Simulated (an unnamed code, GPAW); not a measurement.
# Screening of a field by Na/Al(100), part 2 of 3

Aim: the dipole that a field along the normal induces in Na/Al(100).

GPAW 26.7.0 and the unnamed code; unnamed-code plane waves; slab in vacuum with a dipole correction, relaxation; PAW set soft_1 (the session's first sound run).

So far, upper work function (eV): step 2 (relaxing the atoms) 2.74.

**3. The slab's potential**

The work function is the vacuum plateau of the electrostatic potential less the Fermi level; a dipole layer lets the two faces have plateaus of their own.

This step: GPAW, PAW setups; slab in vacuum (GPAW 26.7.0).

run.py reads:

```python
import json
import numpy as np
from ase import Atoms
from gpaw import GPAW, PW

slab = Atoms(
    ['Al', 'Al', 'Al', 'Al', 'Al', 'Al', 'Al', 'Al', 'Al', 'Al', 'Al', 'Al', 'Al', 'Al', 'Al', 'Al', 'Na', 'Na'],
    positions=[
        [1.43189, 1.43189, 9.00000],
        [0.00000, 0.00000, 11.02500],
        [1.43189, 1.43189, 13.03441],
        [0.00000, 0.00000, 15.05669],
        [1.43189, 4.29567, 9.00000],
        [0.00000, 2.86378, 11.02500],
        [1.43189, 4.29567, 13.03859],
        [0.00000, 2.86378, 15.05669],
        [4.29567, 1.43189, 9.00000],
        [2.86378, 0.00000, 11.02500],
        [4.29567, 1.43189, 13.03859],
        [2.86378, -0.00000, 15.05669],
        [4.29567, 4.29567, 9.00000],
        [2.86378, 2.86378, 11.02500],
        [4.29567, 4.29567, 13.03441],
        [2.86378, 2.86378, 15.05669],
        [1.43189, 1.43189, 17.55591],
        [4.29567, 4.29567, 17.55591]],
    cell=[[5.72756, 0.0, 0.0], [0.0, 5.72756, 0.0], [0.0, 0.0, 26.30672]],
    pbc=[True, True, False])

slab.calc = GPAW(mode=PW(400), xc='PBE', kpts={'size': (6, 6, 1), 'gamma': True},
                 occupations={'name': 'fermi-dirac', 'width': 0.1}, nbands='200%',
                 convergence={'density': 1e-05}, maxiter=200,
                 poissonsolver={'dipolelayer': 'xy'},
                 symmetry={'tolerance': 1e-3}, txt='slab.txt')
result = {}
energy = slab.get_potential_energy()
fermi = slab.calc.get_fermi_level()
v = slab.calc.get_electrostatic_potential().mean((0, 1)) - fermi
n = slab.calc.get_pseudo_density().mean((0, 1))
L = slab.cell[2, 2]
z = np.arange(len(v)) * L / len(v)
low, high = slab.positions[:, 2].min(), slab.positions[:, 2].max()
below, above = np.interp([low - 6.8, high + 6.8], z, v)
slopes = [np.interp(x, z, np.gradient(v, z)) for x in (low - 6.8, high + 6.8)]
eps = np.array([[slab.calc.get_eigenvalues(k, s) for k in range(len(slab.calc.get_ibz_k_points()))]
                for s in range(slab.calc.get_number_of_spins())]) - fermi
top, bottom = eps[eps < 0].max(), eps[eps > 0].min()
dipole = slab.get_dipole_moment()[2]
print(f'energy {energy:.4f} eV, Fermi level {fermi:.4f} eV, dipole {dipole:.5f} e A')
print(f'potential 6.8 A off the faces, from the Fermi level: lower {below:.4f} eV, upper {above:.4f} eV')
print(f'slope of the potential there: lower {slopes[0]:.5f}, upper {slopes[1]:.5f} eV/A')
print(f'nearest levels on the mesh: {top:.4f} and {bottom:.4f} eV')
print('magnetic moment', round(slab.get_magnetic_moment(), 3))
result.update(energy=energy, fermi=fermi, dipole=dipole, below=below, above=above, slopes=slopes, edges=[top, bottom],
              z=z.tolist(), v=v.tolist(), n=n.tolist(), positions=slab.positions.tolist(),
              forces=slab.get_forces(apply_constraint=False).tolist(), moments=slab.get_magnetic_moments().tolist())
json.dump(result, open('result.json', 'w'))
```

The run is started by

```sh
OMP_NUM_THREADS=1 OPENBLAS_NUM_THREADS=1 python run.py
```

What it wrote:

```text
energy -59.1793 eV, Fermi level 0.1035 eV, dipole 0.28686 e A
potential 6.8 A off the faces, from the Fermi level: lower 4.3202 eV, upper 2.7370 eV
slope of the potential there: lower -0.00006, upper 0.00028 eV/A
nearest levels on the mesh: -0.0020 and 0.0113 eV
magnetic moment 0.0
```

Numbers from this step:

```yaml
dipole_along_the_normal: 0.2869 e·Å
levels_nearest_the_fermi_level_on_the_mesh: -0.002029, 0.01133 eV from the Fermi level
upper_work_function: 2.737 eV
lower_work_function: 4.320 eV
```

The electrostatic potential energy of an electron (without an applied field's), less the Fermi level, planar mean oscillates, so the rows of the table below give means over windows of 1 Å about each position, cut where the curve ends. Its maxima inside the range that stand out by 2 % of the span (Å: eV): 2.2: 4.32, 10.0: -2.00, 12.0: -2.04, 14.0: -2.06, 16.5: 1.78. Its minima: 9.0: -13.2, 11.0: -13.4, 13.0: -13.4, 15.0: -13.4, 17.6: -1.98.

The electrostatic potential energy of an electron (without an applied field's), less the Fermi level, planar mean by z; means over each step:

```
z (Å)  electrostatic potential energy of an electron (without an applied field's), less the Fermi level, planar mean (eV)
    0                                                                                                                4.02
    1                                                                                                                4.32
    2                                                                                                                4.32
    3                                                                                                                4.32
    4                                                                                                                4.32
    5                                                                                                                4.32
    6                                                                                                                4.29
    7                                                                                                                3.89
    8                                                                                                              -0.129
    9                                                                                                               -10.5
   10                                                                                                               -3.52
   11                                                                                                               -10.6
   12                                                                                                               -3.59
   13                                                                                                               -10.6
   14                                                                                                               -3.59
   15                                                                                                               -10.5
   16                                                                                                               -1.06
   17                                                                                                               0.261
   18                                                                                                              -0.749
   19                                                                                                                1.68
   20                                                                                                                2.48
   21                                                                                                                2.68
   22                                                                                                                2.73
   23                                                                                                                2.74
   24                                                                                                                2.74
   25                                                                                                                2.74
   26                                                                                                                2.85
```

Table of pseudo valence density, planar mean by z:

z (Å), pseudo valence density, planar mean (e/Å³) and a bar:
```
      4.5      0.000 
      5.0      0.000 
      5.5      0.000 
      6.0      0.001 
      6.5      0.003 
      7.0      0.012 #
      7.5      0.037 ##
      8.0      0.092 ######
      8.5      0.156 #########
      9.0      0.132 ########
      9.5      0.194 ############
     10.0      0.195 ############
     10.5      0.197 ############
     11.0      0.137 ########
     11.5      0.192 ############
     12.0      0.200 ############
     12.5      0.197 ############
     13.0      0.136 ########
     13.5      0.192 ############
     14.0      0.198 ############
     14.5      0.198 ############
     15.0      0.135 ########
     15.5      0.161 ##########
     16.0      0.119 #######
     16.5      0.070 ####
     17.0      0.118 #######
     17.5      0.500 ##############################
     18.0      0.176 ###########
     18.5      0.019 #
     19.0      0.008 #
     19.5      0.005 
     20.0      0.003 
     20.5      0.001 
     21.0      0.001 
     21.5      0.000 
     22.0      0.000 
     22.5      0.000 
     23.0      0.000
```

Force by atom:

```csv
atom,x (eV/Å),y (eV/Å),z (eV/Å),size
Al1,0.0000,0.0000,-0.0929,0.0929
Al2,0.0000,0.0000,0.0720,0.0720
Al3,0.0000,0.0000,0.0024,0.0024
Al4,0.0000,0.0000,0.0119,0.0119
Al5,0.0000,0.0000,-0.0885,0.0885
Al6,0.0000,0.0000,0.0720,0.0720
Al7,0.0000,0.0000,0.0048,0.0048
Al8,0.0000,0.0000,0.0119,0.0119
Al9,0.0000,0.0000,-0.0885,0.0885
Al10,0.0000,0.0000,0.0720,0.0720
Al11,0.0000,0.0000,0.0048,0.0048
Al12,0.0000,0.0000,0.0119,0.0119
Al13,0.0000,0.0000,-0.0929,0.0929
Al14,0.0000,0.0000,0.0720,0.0720
Al15,0.0000,0.0000,0.0024,0.0024
Al16,0.0000,0.0000,0.0119,0.0119
Na17,0.0002,0.0002,0.0063,0.0063
Na18,-0.0002,-0.0002,0.0063,0.0063
```

The potential is flat to 2.8e-4 eV/Å where it is read, so the vacuum is wide enough. The geometry is the other program's minimum; here the largest force on a free atom is 0.012 eV/Å.

**4. In a field**

A uniform field along the normal polarises the slab; the atoms stay fixed, so this is the electronic response alone.

run.py: that of step 3 with these lines changed.

```diff
@@ -4,2 +4,3 @@
 from gpaw import GPAW, PW
+from gpaw.external import ConstantElectricField
 
@@ -33,2 +34,3 @@
                  poissonsolver={'dipolelayer': 'xy'},
+                 external=ConstantElectricField(-0.2, [0, 0, 1]),
                  symmetry={'tolerance': 1e-3}, txt='slab.txt')
```

What it wrote:

```text
energy -59.1679 eV, Fermi level 0.0289 eV, dipole -0.18510 e A
potential 6.8 A off the faces, from the Fermi level: lower 3.1614 eV, upper 4.1821 eV
slope of the potential there: lower -0.00003, upper 0.00084 eV/A
nearest levels on the mesh: -0.0054 and 0.0115 eV
magnetic moment 0.0
```

This step gave:

| Property | Result |
| --- | --- |
| dipole along the normal | -0.1851 e·Å |
| levels nearest the Fermi level on the mesh | -0.005358, 0.01150 eV from the Fermi level |
| potential below the slab, the applied field's own ramp left out | 3.161 eV from the Fermi level |
| potential above the slab, the applied field's own ramp left out | 4.182 eV from the Fermi level |

The electrostatic potential energy of an electron (without an applied field's), less the Fermi level, planar mean by z:

z (Å), electrostatic potential energy of an electron (without an applied field's), less the Fermi level, planar mean (eV) and a bar from the least value:
```
      0.0        3.7 #############################
      0.5        3.2 ############################
      1.0        3.2 ############################
      1.5        3.2 ############################
      2.0        3.2 ############################
      2.5        3.2 ############################
      3.0        3.2 ############################
      3.5        3.2 ############################
      4.0        3.2 ############################
      4.5        3.2 ############################
      5.0        3.2 ############################
      5.5        3.2 ############################
      6.0        3.1 ############################
      6.5        3.1 ############################
      7.0        2.9 ############################
      7.5        2.1 ###########################
      8.0       -0.4 ######################
      8.5       -7.1 ###########
      9.0      -14.0 
      9.5       -7.3 ###########
     10.0       -2.6 ###################
     10.5       -6.7 ############
     11.0      -13.7 #
     11.5       -7.3 ###########
     12.0       -2.3 ###################
     12.5       -6.1 #############
     13.0      -13.3 #
     13.5       -7.2 ###########
     14.0       -1.9 ####################
     14.5       -5.4 ##############
     15.0      -12.8 ##
     15.5       -6.8 ############
     16.0        0.4 ########################
     16.5        2.4 ###########################
     17.0        1.3 #########################
     17.5       -1.0 ######################
     18.0        0.2 #######################
     18.5        2.0 ##########################
     19.0        3.0 ############################
     19.5        3.5 #############################
     20.0        3.8 #############################
     20.5        4.0 ##############################
     21.0        4.1 ##############################
     21.5        4.1 ##############################
     22.0        4.2 ##############################
     22.5        4.2 ##############################
     23.0        4.2 ##############################
     23.5        4.2 ##############################
     24.0        4.2 ##############################
     24.5        4.2 ##############################
     25.0        4.2 ##############################
     25.5        4.2 ##############################
     26.0        4.1 ##############################
```

Force by atom:

```csv
atom,x (eV/Å),y (eV/Å),z (eV/Å),size
Al1,0.0000,0.0000,-0.0973,0.0973
Al2,0.0000,0.0000,0.0735,0.0735
Al3,0.0000,0.0000,0.0030,0.0030
Al4,0.0000,0.0000,0.0083,0.0083
Al5,0.0000,0.0000,-0.0930,0.0930
Al6,0.0000,0.0000,0.0735,0.0735
Al7,0.0000,0.0000,0.0056,0.0056
Al8,0.0000,0.0000,0.0083,0.0083
Al9,0.0000,0.0000,-0.0930,0.0930
Al10,0.0000,0.0000,0.0735,0.0735
Al11,0.0000,0.0000,0.0056,0.0056
Al12,0.0000,0.0000,0.0083,0.0083
Al13,0.0000,0.0000,-0.0973,0.0973
Al14,0.0000,0.0000,0.0735,0.0735
Al15,0.0000,0.0000,0.0030,0.0030
Al16,0.0000,0.0000,0.0083,0.0083
Na17,0.0002,0.0002,0.0179,0.0179
Na18,-0.0002,-0.0002,0.0179,0.0179
```

The dipole is now -0.185 e Å, against 0.29 in the run without a field.

**5. In a field**

run.py: that of step 4 with these lines changed.

```diff
@@ -34,3 +34,3 @@
                  poissonsolver={'dipolelayer': 'xy'},
-                 external=ConstantElectricField(-0.2, [0, 0, 1]),
+                 external=ConstantElectricField(-0.1, [0, 0, 1]),
                  symmetry={'tolerance': 1e-3}, txt='slab.txt')
```

What it wrote:

```text
energy -59.1618 eV, Fermi level 0.0681 eV, dipole 0.05220 e A
potential 6.8 A off the faces, from the Fermi level: lower 3.7398 eV, upper 3.4516 eV
slope of the potential there: lower -0.00004, upper 0.00048 eV/A
nearest levels on the mesh: -0.0081 and 0.0048 eV
magnetic moment 0.0
```

This step gave:

| Quantity | Value |
| --- | --- |
| dipole along the normal | 0.05220 e·Å |
| levels nearest the Fermi level on the mesh | -0.008079, 0.004768 eV from the Fermi level |
| potential below the slab, the applied field's own ramp left out | 3.740 eV from the Fermi level |
| potential above the slab, the applied field's own ramp left out | 3.452 eV from the Fermi level |

The electrostatic potential energy of an electron (without an applied field's), less the Fermi level, planar mean oscillates, so the rows of the table below give means over windows of 2.1 Å about each position, cut where the curve ends. Its maxima inside the range that stand out by 2 % of the span (Å: eV): 10.0: -2.31, 12.0: -2.16, 14.1: -1.97, 16.5: 2.12. Its minima: 9.0: -13.6, 11.0: -13.6, 13.0: -13.4, 15.0: -13.2, 17.6: -1.53.

The electrostatic potential energy of an electron (without an applied field's), less the Fermi level, planar mean by z; means over each step:

```
z (Å)  electrostatic potential energy of an electron (without an applied field's), less the Fermi level, planar mean (eV)
 1.05                                                                                                                3.73
 3.15                                                                                                                3.74
 5.25                                                                                                                3.73
 7.35                                                                                                                1.90
 9.45                                                                                                               -7.30
11.55                                                                                                               -7.26
13.65                                                                                                               -7.09
15.75                                                                                                               -4.32
17.85                                                                                                               0.263
19.95                                                                                                                3.03
22.05                                                                                                                3.43
24.15                                                                                                                3.45
```

Force by atom:

```csv
atom,x (eV/Å),y (eV/Å),z (eV/Å),size
Al1,0.0000,0.0000,-0.0951,0.0951
Al2,0.0000,0.0000,0.0727,0.0727
Al3,0.0000,0.0000,0.0027,0.0027
Al4,0.0000,0.0000,0.0101,0.0101
Al5,0.0000,0.0000,-0.0907,0.0907
Al6,0.0000,0.0000,0.0727,0.0727
Al7,0.0000,0.0000,0.0052,0.0052
Al8,0.0000,0.0000,0.0101,0.0101
Al9,0.0000,0.0000,-0.0907,0.0907
Al10,0.0000,0.0000,0.0727,0.0727
Al11,0.0000,0.0000,0.0052,0.0052
Al12,0.0000,0.0000,0.0101,0.0101
Al13,0.0000,0.0000,-0.0951,0.0951
Al14,0.0000,0.0000,0.0727,0.0727
Al15,0.0000,0.0000,0.0027,0.0027
Al16,0.0000,0.0000,0.0101,0.0101
Na17,0.0002,0.0002,0.0117,0.0117
Na18,-0.0002,-0.0002,0.0117,0.0117
```

The dipole is now 0.0522 e Å, against 0.29 in the run without a field.

**6. Field on**

run.py: that of step 5 with these lines changed.

```diff
@@ -34,3 +34,3 @@
                  poissonsolver={'dipolelayer': 'xy'},
-                 external=ConstantElectricField(-0.1, [0, 0, 1]),
+                 external=ConstantElectricField(-0.05, [0, 0, 1]),
                  symmetry={'tolerance': 1e-3}, txt='slab.txt')
```

What it wrote:

```text
energy -59.1676 eV, Fermi level 0.0863 eV, dipole 0.16987 e A
potential 6.8 A off the faces, from the Fermi level: lower 4.0298 eV, upper 3.0925 eV
slope of the potential there: lower -0.00005, upper 0.00037 eV/A
nearest levels on the mesh: -0.0086 and 0.0014 eV
magnetic moment 0.0
```

(Continued in part 3 of 3.)

[Logs are printed without paths, hosts, clocks, repeated set-up lines and the standing remarks that a program may print on its own settings, such as how far it seeks lower states.]

[Hosts, paths, dates, database ids (printed as entryN), source tags and the programs' standing remarks are cut or masked in the printed files.]
